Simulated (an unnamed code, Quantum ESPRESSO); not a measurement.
# Charging 1T-TiS2, 1 layer, part 3 of 5

Wanted: the capacitance of 1T-TiS2, 1 layer by the effective screening medium.

Quantum ESPRESSO 7.5; plane-wave DFT, LDA, GBRV ultrasoft pseudopotentials; geometry by the unnamed code with PAW datasets.

So far. Step 3 (Self-consistent run: charge -0.0302 e): Inside the slab this potential holds the local part of the pseudopotentials, which can be repulsive at the nuclei; only its value in the vacuum has a meaning of its own. Step 3 (Self-consistent run: charge -0.0302 e): Gauss's law asks for a slope of 180.95 q/A = -0.541 eV/Å in the gap; the run gives -0.543.

### 4. Ground state: charge -0.0151 e

The charge is stepped; where the run before has converged, its density is the start.

Input file q1.in:

```
&control
  prefix = 'q1'
  outdir = './out'
  pseudo_dir = './pseudo'
  calculation = 'scf'
  tprnfor = .true.
/
&system
  ibrav = 0
  nat = 3
  ntyp = 2
  ecutwfc = 40
  ecutrho = 200
  occupations = 'smearing'
  smearing = 'fd'
  degauss = 0.004
  assume_isolated = 'esm'
  esm_bc = 'bc3'
  tot_charge = -0.0151
/
&electrons
  conv_thr = 1e-08
  mixing_beta = 0.4
  electron_maxstep = 120
  mixing_mode = 'local-TF'
  startingpot = 'file'
/
ATOMIC_SPECIES
  S   32.0600  s_lda_v1.4.uspp.F.UPF
  Ti  47.8670  ti_lda_v1.4.uspp.F.UPF
CELL_PARAMETERS angstrom
  3.41636551990924 0.00000000000000 -0.00000000000000
  -1.70818275995462 2.95865932885463 0.00000000000000
  -0.00000000000000 0.00000000000000 19.11388289230000
ATOMIC_POSITIONS crystal
  S   0.666666666667 0.333333333333 -0.021948400391
  Ti  -0.000000000000 -0.000000000000 0.052317958030
  S   0.333333333333 0.666666666667 0.126584387295
K_POINTS automatic
  30 30 1 0 0 0
```

Command:

```bash
$ cp -r out/q0.save out/q1.save
$ OMP_NUM_THREADS=1 mpirun -n 4 pw.x -nk 4 -in q1.in > q1.out
```

The log of the run:

```text
[banner, memory and clock lines left out]
Program PWSCF v.7.5 starts
[...]
Message from routine setup:
[...]
number of electrons       =        24.02
     number of Kohn-Sham states=           16
     kinetic-energy cutoff     =      40.0000  Ry
     charge density cutoff     =     200.0000  Ry
[...]
number of k points=    91  Fermi-Dirac smearing, width (Ry)=  0.0040
[...]
Dense  grid:    62413 G-vectors     FFT dimensions: (  30,  30, 180)
[...]
The initial density is read from file :
[...]
negative rho (up, down):  3.502E-03 0.000E+00
     Starting wfcs are   18 randomized atomic wfcs
[...]
negative rho (up, down):  3.327E-03 0.000E+00
[...]
estimated scf accuracy    <       0.01649592 Ry
[...]
negative rho (up, down):  3.192E-03 0.000E+00
[...]
estimated scf accuracy    <       0.00783935 Ry
[...]
negative rho (up, down):  3.153E-03 0.000E+00
[...]
estimated scf accuracy    <       0.00129651 Ry
[...]
negative rho (up, down):  3.052E-03 0.000E+00
[...]
estimated scf accuracy    <       0.00055101 Ry
[...]
negative rho (up, down):  2.901E-03 0.000E+00
[...]
estimated scf accuracy    <       0.00249641 Ry
[...]
negative rho (up, down):  2.912E-03 0.000E+00
[...]
estimated scf accuracy    <       0.00012324 Ry
[...]
negative rho (up, down):  2.916E-03 0.000E+00
[...]
estimated scf accuracy    <       0.00004451 Ry
[...]
negative rho (up, down):  2.934E-03 0.000E+00
[...]
estimated scf accuracy    <       0.00003785 Ry
[...]
negative rho (up, down):  3.075E-03 0.000E+00
[...]
estimated scf accuracy    <       0.00013680 Ry
[...]
negative rho (up, down):  3.338E-03 0.000E+00
[...]
estimated scf accuracy    <       0.00208209 Ry
[...]
negative rho (up, down):  3.244E-03 0.000E+00
[...]
estimated scf accuracy    <       0.00381677 Ry
[...]
negative rho (up, down):  3.261E-03 0.000E+00
[...]
estimated scf accuracy    <       0.00166241 Ry
[...]
negative rho (up, down):  3.224E-03 0.000E+00
[...]
estimated scf accuracy    <       0.00113114 Ry
[...]
negative rho (up, down):  3.328E-03 0.000E+00
[...]
estimated scf accuracy    <       0.00108966 Ry
[...]
negative rho (up, down):  3.337E-03 0.000E+00
[...]
estimated scf accuracy    <       0.00000740 Ry
[...]
negative rho (up, down):  3.341E-03 0.000E+00
[...]
estimated scf accuracy    <       0.00000592 Ry
[...]
negative rho (up, down):  3.460E-03 0.000E+00
[...]
estimated scf accuracy    <       0.00000676 Ry
[...]
negative rho (up, down):  3.474E-03 0.000E+00
[...]
estimated scf accuracy    <       0.00003945 Ry
[...]
negative rho (up, down):  3.501E-03 0.000E+00
[...]
estimated scf accuracy    <       0.00000358 Ry
[...]
negative rho (up, down):  3.490E-03 0.000E+00
[...]
estimated scf accuracy    <       0.00000055 Ry
[...]
negative rho (up, down):  3.492E-03 0.000E+00
[...]
estimated scf accuracy    <       0.00000081 Ry
[...]
negative rho (up, down):  3.472E-03 0.000E+00
[...]
estimated scf accuracy    <       0.00000054 Ry
[...]
negative rho (up, down):  3.482E-03 0.000E+00
[...]
estimated scf accuracy    <       0.00000169 Ry
[...]
negative rho (up, down):  3.524E-03 0.000E+00
[...]
estimated scf accuracy    <       0.00000056 Ry
[...]
negative rho (up, down):  3.548E-03 0.000E+00
[...]
estimated scf accuracy    <       0.00000645 Ry
[...]
negative rho (up, down):  3.514E-03 0.000E+00
[...]
estimated scf accuracy    <       0.00000735 Ry
[...]
negative rho (up, down):  3.531E-03 0.000E+00
[...]
estimated scf accuracy    <       0.00000597 Ry
[...]
negative rho (up, down):  3.524E-03 0.000E+00
[...]
estimated scf accuracy    <       0.00000623 Ry
[...]
negative rho (up, down):  3.506E-03 0.000E+00
[...]
estimated scf accuracy    <       0.00000847 Ry
[...]
negative rho (up, down):  3.501E-03 0.000E+00
[...]
estimated scf accuracy    <       0.00000571 Ry
[...]
negative rho (up, down):  3.515E-03 0.000E+00
[...]
estimated scf accuracy    <       0.00000059 Ry
[...]
negative rho (up, down):  3.512E-03 0.000E+00
[...]
estimated scf accuracy    <       0.00000085 Ry
[...]
negative rho (up, down):  3.504E-03 0.000E+00
[...]
estimated scf accuracy    <       0.00000038 Ry
[...]
negative rho (up, down):  3.513E-03 0.000E+00
[...]
estimated scf accuracy    <       0.00000011 Ry
[...]
negative rho (up, down):  3.544E-03 0.000E+00
[...]
estimated scf accuracy    <       0.00000003 Ry
[...]
negative rho (up, down):  3.544E-03 0.000E+00
[...]
estimated scf accuracy    <       0.00000007 Ry
[...]
negative rho (up, down):  3.545E-03 0.000E+00
[...]
estimated scf accuracy    <       0.00000002 Ry
[...]
negative rho (up, down):  3.546E-03 0.000E+00
[...]
the Fermi energy is    -4.3718 ev
!    total energy              =    -167.71032145 Ry
     estimated scf accuracy    <          3.1E-09 Ry
     smearing contrib. (-TS)   =      -0.00037105 Ry
     internal energy E=F+TS    =    -167.70995040 Ry
[...]
one-electron contribution =   -6048.80923552 Ry
     hartree contribution      =    3021.79230063 Ry
     xc contribution           =     -34.60352900 Ry
     ewald contribution        =    2893.91051349 Ry
     convergence has been achieved in  38 iterations
     negative rho (up, down):  3.546E-03 0.000E+00
[...]
Total force =     0.029563     Total SCF correction =     0.000173
[...]
```

Numbers from this step:

| Item | Value |
| --- | --- |
| Fermi energy | -4.372 eV |
| vacuum line at the lower end of the cell, over the Fermi level | 6.029 eV |
| slope of the potential above | -0.2712 eV/Å |
| vacuum line at the upper end of the cell, over the Fermi level | 4.371 eV |

The electrode's potential over the Fermi level goes from 2.697 to 4.371 eV, the far face's from 6.002 to 6.029 eV.

### 5. Self-consistent run

q2.in, as its differences from the input of step 4:

```diff
@@ -1,3 +1,3 @@
 &control
-  prefix = 'q1'
+  prefix = 'q2'
   outdir = './out'
@@ -18,3 +18,3 @@
   esm_bc = 'bc3'
-  tot_charge = -0.0151
+  tot_charge = 0.0
 /
```

Command:

```bash
$ cp -r out/q1.save out/q2.save
$ OMP_NUM_THREADS=1 mpirun -n 4 pw.x -nk 4 -in q2.in > q2.out
```

The log of the run:

```text
[banner, memory and clock lines left out]
Program PWSCF v.7.5 starts
[...]
Message from routine setup:
[...]
number of electrons       =        24.00
     number of Kohn-Sham states=           16
     kinetic-energy cutoff     =      40.0000  Ry
     charge density cutoff     =     200.0000  Ry
[...]
number of k points=    91  Fermi-Dirac smearing, width (Ry)=  0.0040
[...]
Dense  grid:    62413 G-vectors     FFT dimensions: (  30,  30, 180)
[...]
The initial density is read from file :
[...]
negative rho (up, down):  3.544E-03 0.000E+00
     Starting wfcs are   18 randomized atomic wfcs
[...]
negative rho (up, down):  3.361E-03 0.000E+00
[...]
estimated scf accuracy    <       0.01668274 Ry
[...]
negative rho (up, down):  3.225E-03 0.000E+00
[...]
estimated scf accuracy    <       0.00780426 Ry
[...]
negative rho (up, down):  3.198E-03 0.000E+00
[...]
estimated scf accuracy    <       0.00131533 Ry
[...]
negative rho (up, down):  3.074E-03 0.000E+00
[...]
estimated scf accuracy    <       0.00046449 Ry
[...]
negative rho (up, down):  2.930E-03 0.000E+00
[...]
estimated scf accuracy    <       0.00192079 Ry
[...]
negative rho (up, down):  2.951E-03 0.000E+00
[...]
estimated scf accuracy    <       0.00003990 Ry
[...]
negative rho (up, down):  2.962E-03 0.000E+00
[...]
estimated scf accuracy    <       0.00005012 Ry
[...]
negative rho (up, down):  3.259E-03 0.000E+00
[...]
estimated scf accuracy    <       0.00003047 Ry
[...]
negative rho (up, down):  3.295E-03 0.000E+00
[...]
estimated scf accuracy    <       0.00162704 Ry
[...]
negative rho (up, down):  3.247E-03 0.000E+00
[...]
estimated scf accuracy    <       0.00132083 Ry
[...]
negative rho (up, down):  3.247E-03 0.000E+00
[...]
estimated scf accuracy    <       0.00052221 Ry
[...]
negative rho (up, down):  3.287E-03 0.000E+00
[...]
estimated scf accuracy    <       0.00054639 Ry
[...]
negative rho (up, down):  3.284E-03 0.000E+00
[...]
estimated scf accuracy    <       0.00018138 Ry
[...]
negative rho (up, down):  3.290E-03 0.000E+00
[...]
estimated scf accuracy    <       0.00000639 Ry
[...]
negative rho (up, down):  3.369E-03 0.000E+00
[...]
estimated scf accuracy    <       0.00004934 Ry
[...]
negative rho (up, down):  3.455E-03 0.000E+00
[...]
estimated scf accuracy    <       0.00001764 Ry
[...]
negative rho (up, down):  3.552E-03 0.000E+00
[...]
estimated scf accuracy    <       0.00000313 Ry
[...]
negative rho (up, down):  3.530E-03 0.000E+00
[...]
estimated scf accuracy    <       0.00000322 Ry
[...]
negative rho (up, down):  3.512E-03 0.000E+00
[...]
estimated scf accuracy    <       0.00000423 Ry
[...]
negative rho (up, down):  3.506E-03 0.000E+00
[...]
estimated scf accuracy    <       0.00000059 Ry
[...]
negative rho (up, down):  3.527E-03 0.000E+00
[...]
estimated scf accuracy    <       0.00000162 Ry
[...]
negative rho (up, down):  3.528E-03 0.000E+00
[...]
estimated scf accuracy    <       0.00000117 Ry
[...]
negative rho (up, down):  3.531E-03 0.000E+00
[...]
estimated scf accuracy    <       0.00000133 Ry
[...]
negative rho (up, down):  3.528E-03 0.000E+00
[...]
estimated scf accuracy    <       0.00000107 Ry
[...]
negative rho (up, down):  3.536E-03 0.000E+00
[...]
estimated scf accuracy    <       0.00000005 Ry
[...]
negative rho (up, down):  3.569E-03 0.000E+00
[...]
estimated scf accuracy    <       0.00000004 Ry
[...]
negative rho (up, down):  3.581E-03 0.000E+00
[...]
the Fermi energy is    -6.0630 ev
!    total energy              =    -167.70453340 Ry
     estimated scf accuracy    <          7.5E-09 Ry
     smearing contrib. (-TS)   =      -0.00028547 Ry
     internal energy E=F+TS    =    -167.70424792 Ry
[...]
one-electron contribution =   -6045.89360288 Ry
     hartree contribution      =    3018.87267709 Ry
     xc contribution           =     -34.59383561 Ry
     ewald contribution        =    2893.91051349 Ry
     convergence has been achieved in  27 iterations
     negative rho (up, down):  3.581E-03 0.000E+00
[...]
Total force =     0.029942     Total SCF correction =     0.000205
[...]
```

This step gave:

```
Fermi energy                                                   : -6.063 eV
vacuum line at the lower end of the cell, over the Fermi level : 6.064 eV
slope of the potential above                                   : -5.11e-6 eV/Å
vacuum line at the upper end of the cell, over the Fermi level : 6.063 eV
```

The run needed 27 iterations to bring the estimated error under 1e-08 Ry.

The electrode's potential over the Fermi level goes from 4.371 to 6.063 eV, the far face's from 6.029 to 6.064 eV.

### 6. SCF with pw.x: charge 0.0151 e

q3.in, as its differences from the input of step 5:

```diff
@@ -1,3 +1,3 @@
 &control
-  prefix = 'q2'
+  prefix = 'q3'
   outdir = './out'
@@ -18,3 +18,3 @@
   esm_bc = 'bc3'
-  tot_charge = 0.0
+  tot_charge = 0.0151
 /
```

Command:

```bash
$ cp -r out/q2.save out/q3.save
$ OMP_NUM_THREADS=1 mpirun -n 4 pw.x -nk 4 -in q3.in > q3.out
```

The log of the run:

```text
[banner, memory and clock lines left out]
Program PWSCF v.7.5 starts
[...]
Message from routine setup:
[...]
number of electrons       =        23.98
     number of Kohn-Sham states=           16
     kinetic-energy cutoff     =      40.0000  Ry
     charge density cutoff     =     200.0000  Ry
[...]
number of k points=    91  Fermi-Dirac smearing, width (Ry)=  0.0040
[...]
Dense  grid:    62413 G-vectors     FFT dimensions: (  30,  30, 180)
[...]
The initial density is read from file :
[...]
negative rho (up, down):  3.579E-03 0.000E+00
     Starting wfcs are   18 randomized atomic wfcs
[...]
negative rho (up, down):  3.389E-03 0.000E+00
[...]
estimated scf accuracy    <       0.01690299 Ry
[...]
negative rho (up, down):  3.241E-03 0.000E+00
[...]
estimated scf accuracy    <       0.00770789 Ry
[...]
negative rho (up, down):  3.195E-03 0.000E+00
[...]
estimated scf accuracy    <       0.00124119 Ry
[...]
negative rho (up, down):  3.117E-03 0.000E+00
[...]
estimated scf accuracy    <       0.00054131 Ry
[...]
negative rho (up, down):  2.961E-03 0.000E+00
[...]
estimated scf accuracy    <       0.00241762 Ry
[...]
negative rho (up, down):  2.976E-03 0.000E+00
[...]
estimated scf accuracy    <       0.00008778 Ry
[...]
negative rho (up, down):  2.982E-03 0.000E+00
[...]
estimated scf accuracy    <       0.00002664 Ry
[...]
negative rho (up, down):  3.003E-03 0.000E+00
[...]
estimated scf accuracy    <       0.00002795 Ry
[...]
negative rho (up, down):  3.159E-03 0.000E+00
[...]
estimated scf accuracy    <       0.00005020 Ry
[...]
negative rho (up, down):  3.462E-03 0.000E+00
[...]
estimated scf accuracy    <       0.00141552 Ry
[...]
negative rho (up, down):  3.352E-03 0.000E+00
[...]
estimated scf accuracy    <       0.00320420 Ry
[...]
negative rho (up, down):  3.357E-03 0.000E+00
[...]
estimated scf accuracy    <       0.00151803 Ry
[...]
negative rho (up, down):  3.370E-03 0.000E+00
[...]
estimated scf accuracy    <       0.00069183 Ry
[...]
negative rho (up, down):  3.442E-03 0.000E+00
[...]
estimated scf accuracy    <       0.00019909 Ry
[...]
negative rho (up, down):  3.522E-03 0.000E+00
[...]
estimated scf accuracy    <       0.00006712 Ry
[...]
negative rho (up, down):  3.529E-03 0.000E+00
[...]
estimated scf accuracy    <       0.00001679 Ry
[...]
negative rho (up, down):  3.533E-03 0.000E+00
[...]
estimated scf accuracy    <       0.00000195 Ry
[...]
negative rho (up, down):  3.547E-03 0.000E+00
[...]
estimated scf accuracy    <       0.00000165 Ry
[...]
negative rho (up, down):  3.552E-03 0.000E+00
[...]
estimated scf accuracy    <       0.00000133 Ry
[...]
negative rho (up, down):  3.583E-03 0.000E+00
[...]
estimated scf accuracy    <       0.00000038 Ry
[...]
negative rho (up, down):  3.581E-03 0.000E+00
[...]
estimated scf accuracy    <       0.00000017 Ry
[...]
negative rho (up, down):  3.586E-03 0.000E+00
[...]
estimated scf accuracy    <       0.00000004 Ry
[...]
negative rho (up, down):  3.596E-03 0.000E+00
[...]
estimated scf accuracy    <       0.00000026 Ry
[...]
negative rho (up, down):  3.606E-03 0.000E+00
[...]
estimated scf accuracy    <       0.00000002 Ry
[...]
negative rho (up, down):  3.611E-03 0.000E+00
[...]
estimated scf accuracy    <       0.00000003 Ry
[...]
negative rho (up, down):  3.611E-03 0.000E+00
[...]
estimated scf accuracy    <       0.00000001 Ry
[...]
negative rho (up, down):  3.611E-03 0.000E+00
[...]
the Fermi energy is    -7.7740 ev
!    total energy              =    -167.69685735 Ry
     estimated scf accuracy    <          8.0E-09 Ry
     smearing contrib. (-TS)   =      -0.00020736 Ry
     internal energy E=F+TS    =    -167.69664999 Ry
[...]
one-electron contribution =   -6042.96004439 Ry
     hartree contribution      =    3015.93682562 Ry
     xc contribution           =     -34.58394471 Ry
     ewald contribution        =    2893.91051349 Ry
     convergence has been achieved in  27 iterations
     negative rho (up, down):  3.611E-03 0.000E+00
[...]
Total force =     0.030092     Total SCF correction =     0.000239
[...]
```

Numbers from this step:

* Fermi energy: -7.774 eV
* vacuum line at the lower end of the cell, over the Fermi level: 6.109 eV
* slope of the potential above: 0.2713 eV/Å
* vacuum line at the upper end of the cell, over the Fermi level: 7.775 eV

The electrode's potential over the Fermi level goes from 6.063 to 7.775 eV, the far face's from 6.064 to 6.109 eV.

### 7. Self-consistent run: charge 0.0302 e

q4.in, as its differences from the input of step 6:

```diff
@@ -1,3 +1,3 @@
 &control
-  prefix = 'q3'
+  prefix = 'q4'
   outdir = './out'
@@ -18,3 +18,3 @@
   esm_bc = 'bc3'
-  tot_charge = 0.0151
+  tot_charge = 0.0302
 /
```

Command:

```bash
$ cp -r out/q3.save out/q4.save
$ OMP_NUM_THREADS=1 mpirun -n 4 pw.x -nk 4 -in q4.in > q4.out
```

The log of the run:

```text
[banner, memory and clock lines left out]
Program PWSCF v.7.5 starts
[...]
Message from routine setup:
[...]
number of electrons       =        23.97
     number of Kohn-Sham states=           16
     kinetic-energy cutoff     =      40.0000  Ry
     charge density cutoff     =     200.0000  Ry
[...]
number of k points=    91  Fermi-Dirac smearing, width (Ry)=  0.0040
[...]
Dense  grid:    62413 G-vectors     FFT dimensions: (  30,  30, 180)
[...]
The initial density is read from file :
[...]
negative rho (up, down):  3.609E-03 0.000E+00
     Starting wfcs are   18 randomized atomic wfcs
[...]
negative rho (up, down):  3.405E-03 0.000E+00
[...]
estimated scf accuracy    <       0.01724713 Ry
[...]
negative rho (up, down):  3.248E-03 0.000E+00
[...]
estimated scf accuracy    <       0.00769514 Ry
[...]
negative rho (up, down):  3.214E-03 0.000E+00
[...]
estimated scf accuracy    <       0.00124672 Ry
[...]
negative rho (up, down):  3.134E-03 0.000E+00
[...]
estimated scf accuracy    <       0.00050665 Ry
[...]
negative rho (up, down):  2.983E-03 0.000E+00
[...]
estimated scf accuracy    <       0.00222040 Ry
[...]
negative rho (up, down):  2.999E-03 0.000E+00
[...]
estimated scf accuracy    <       0.00005807 Ry
[...]
negative rho (up, down):  3.002E-03 0.000E+00
[...]
estimated scf accuracy    <       0.00002978 Ry
[...]
negative rho (up, down):  3.069E-03 0.000E+00
[...]
estimated scf accuracy    <       0.00002906 Ry
[...]
negative rho (up, down):  3.378E-03 0.000E+00
[...]
estimated scf accuracy    <       0.00011793 Ry
[...]
negative rho (up, down):  3.382E-03 0.000E+00
[...]
estimated scf accuracy    <       0.00081750 Ry
[...]
negative rho (up, down):  3.383E-03 0.000E+00
[...]
estimated scf accuracy    <       0.00091930 Ry
[...]
negative rho (up, down):  3.354E-03 0.000E+00
[...]
estimated scf accuracy    <       0.00071484 Ry
[...]
negative rho (up, down):  3.369E-03 0.000E+00
[...]
estimated scf accuracy    <       0.00000247 Ry
[...]
negative rho (up, down):  3.400E-03 0.000E+00
[...]
estimated scf accuracy    <       0.00025385 Ry
[...]
negative rho (up, down):  3.442E-03 0.000E+00
[...]
estimated scf accuracy    <       0.00000242 Ry
[...]
negative rho (up, down):  3.563E-03 0.000E+00
[...]
estimated scf accuracy    <       0.00000082 Ry
[...]
negative rho (up, down):  3.569E-03 0.000E+00
[...]
estimated scf accuracy    <       0.00000161 Ry
[...]
negative rho (up, down):  3.602E-03 0.000E+00
[...]
estimated scf accuracy    <       0.00000097 Ry
[...]
negative rho (up, down):  3.615E-03 0.000E+00
[...]
estimated scf accuracy    <       0.00000014 Ry
[...]
negative rho (up, down):  3.612E-03 0.000E+00
[...]
estimated scf accuracy    <       0.00000002 Ry
[...]
negative rho (up, down):  3.612E-03 0.000E+00
[...]
estimated scf accuracy    <       0.00000015 Ry
[...]
negative rho (up, down):  3.625E-03 0.000E+00
[...]
estimated scf accuracy    <       0.00000012 Ry
[...]
negative rho (up, down):  3.628E-03 0.000E+00
[...]
estimated scf accuracy    <       0.00000006 Ry
[...]
negative rho (up, down):  3.636E-03 0.000E+00
[...]
the Fermi energy is    -9.5113 ev
!    total energy              =    -167.68726709 Ry
     estimated scf accuracy    <          9.7E-09 Ry
     smearing contrib. (-TS)   =      -0.00015956 Ry
     internal energy E=F+TS    =    -167.68710754 Ry
[...]
one-electron contribution =   -6040.01730852 Ry
     hartree contribution      =    3012.99361165 Ry
     xc contribution           =     -34.57392415 Ry
     ewald contribution        =    2893.91051349 Ry
     convergence has been achieved in  24 iterations
     negative rho (up, down):  3.636E-03 0.000E+00
[...]
Total force =     0.030009     Total SCF correction =     0.000280
[...]
```

This step gave:

```
Fermi energy                                                   : -9.511 eV
vacuum line at the lower end of the cell, over the Fermi level : 6.175 eV
slope of the potential above                                   : 0.5425 eV/Å
vacuum line at the upper end of the cell, over the Fermi level : 9.512 eV
```

The electrode's potential over the Fermi level goes from 7.775 to 9.512 eV, the far face's from 6.109 to 6.175 eV.

(Part 3 of 5 ends here.)

[Logs are printed without paths, hosts, clocks, repeated set-up lines and the standing remarks that a program may print on its own settings, such as how far it seeks lower states.]

[Hosts, paths, dates, database ids (printed as entryN), source tags and the programs' standing remarks are cut or masked in the printed files.]

[Maps of the electrostatic potential energy from the unnamed code leave out the sawtooth potential of an applied field or a dipole correction, so their vacuum need not be flat; planar profiles and work functions include it.]
